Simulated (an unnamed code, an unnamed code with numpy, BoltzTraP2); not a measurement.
## NaTlCl2 (invented, alpha-NaFeO2 type): Seebeck coefficient, 900 K against p-type doping, fitted and tested on a withheld row

System: NaTlCl2 (invented, alpha-NaFeO2 type), 1 Na, 1 Tl and 2 Cl in the cell, space group R-3m. Cell as run: a = 7.667, b = 7.667, c = 7.667 Å, angles 32.3, 32.3, 32.3°, 4 atoms. From the study “Band extrema and thermoelectric coefficients of NaTlCl2 (invented, alpha-NaFeO2 type)”.

Method: DFT PBE, scalar-relativistic, plane waves, PAW (unnamed code). Settings shared by all rows: cutoff 420 eV. Semilocal functionals usually give gaps that are too small, and light masses that are too light along with them. Spin–orbit coupling is left out, which can shift and split bands of the heavier elements. The structure was built on a prototype and is not known to exist; its stability against other structures was not tested.

Boltzmann transport in rigid bands with a constant relaxation time, without phonon drag. Mean of the diagonal.

Results; the value marked ? is withheld:

| p-type doping (cm⁻³) | Seebeck coefficient, 900 K (μV/K) |
| --- | --- |
| 1.000e17 | 936.8 |
| 1.000e18 | 738.5 |
| 3.000e18 | ? |
| 1.000e19 | 540.6 |
| 3.000e19 | 447.1 |
| 1.000e20 | 347.3 |
| 3.000e20 | 262.7 |
| 1.000e21 | 183.9 |

Q: What Seebeck coefficient, 900 K should the row at p-type doping = 3.000e18 cm⁻³ hold? Fit a suitable law to the other rows.

**Law.** For a non-degenerate semiconductor the Seebeck coefficient moves by (k/e) ln 10 = 198 μV/K for each decade of carriers, a straight line in log10 n. Only rows with |S| over 200 μV/K (a picked bound, near the onset of degeneracy) and past any maximum of |S| are used. In symbols, S = c0 + c1 log10 n, with Seebeck coefficient, 900 K in μV/K.

**Fit.** Least squares on 6 rows: the means are 18.9923 for log10 n and 545.5 for the value; the sums about the means are Sxx = 8.40871 and Sxy = -1638.43. So c1 = Sxy/Sxx = -194.85 and c0 = 545.5 − c1 × 18.9923 = 4246.15.

| p-type doping (cm⁻³) | log10 n | computed | fit | computed − fit |
| --- | --- | --- | --- | --- |
| 1.000e17 | 17 | 936.8 | 933.70 | 3.10 |
| 1.000e18 | 18 | 738.5 | 738.85 | -0.35 |
| 1.000e19 | 19 | 540.6 | 544.00 | -3.40 |
| 3.000e19 | 19.477 | 447.1 | 451.06 | -3.96 |
| 1.000e20 | 20 | 347.3 | 349.15 | -1.85 |
| 3.000e20 | 20.477 | 262.7 | 256.21 | 6.49 |

The slope is -195 μV/K a decade, 98 % of the non-degenerate 198.

**Prediction.** At p-type doping = 3.000e18 cm⁻³, log10 n = 18.477, so the law predicts 645.91 μV/K. The computed value is 643.9 μV/K, 2.01 below the prediction (0.3 % of it). The row lies between fitted rows, so this is an interpolation. The miss is smaller than the rms residual of the fit, 3.71.

Wall times in the study that this comes from, which may hold more runs than are used here (unnamed code, PBE, NaTlCl2, 4 atoms, k-mesh 6×6×6, cutoff 420 eV), all on 2 threads of Intel Xeon Platinum 8259CL at 2.50GHz (Skylake/Cascade Lake), shared host:

| run | dense mesh | runs | wall time |
| --- | --- | --- | --- |
| SCF | – | 1 | 2 s |
| cell relaxation | – | 3 | 7.2 to 14 s each |
| SCF, dense-mesh levels and bands, from a saved state | 18×18×18 | 1 | 28 s |
| SCF and states at listed k-points, from a saved state | – | 3 | 3 to 11 s each |

[Hosts, paths, dates, database ids (printed as entryN), source tags and the programs' standing remarks are cut or masked in the printed files.]
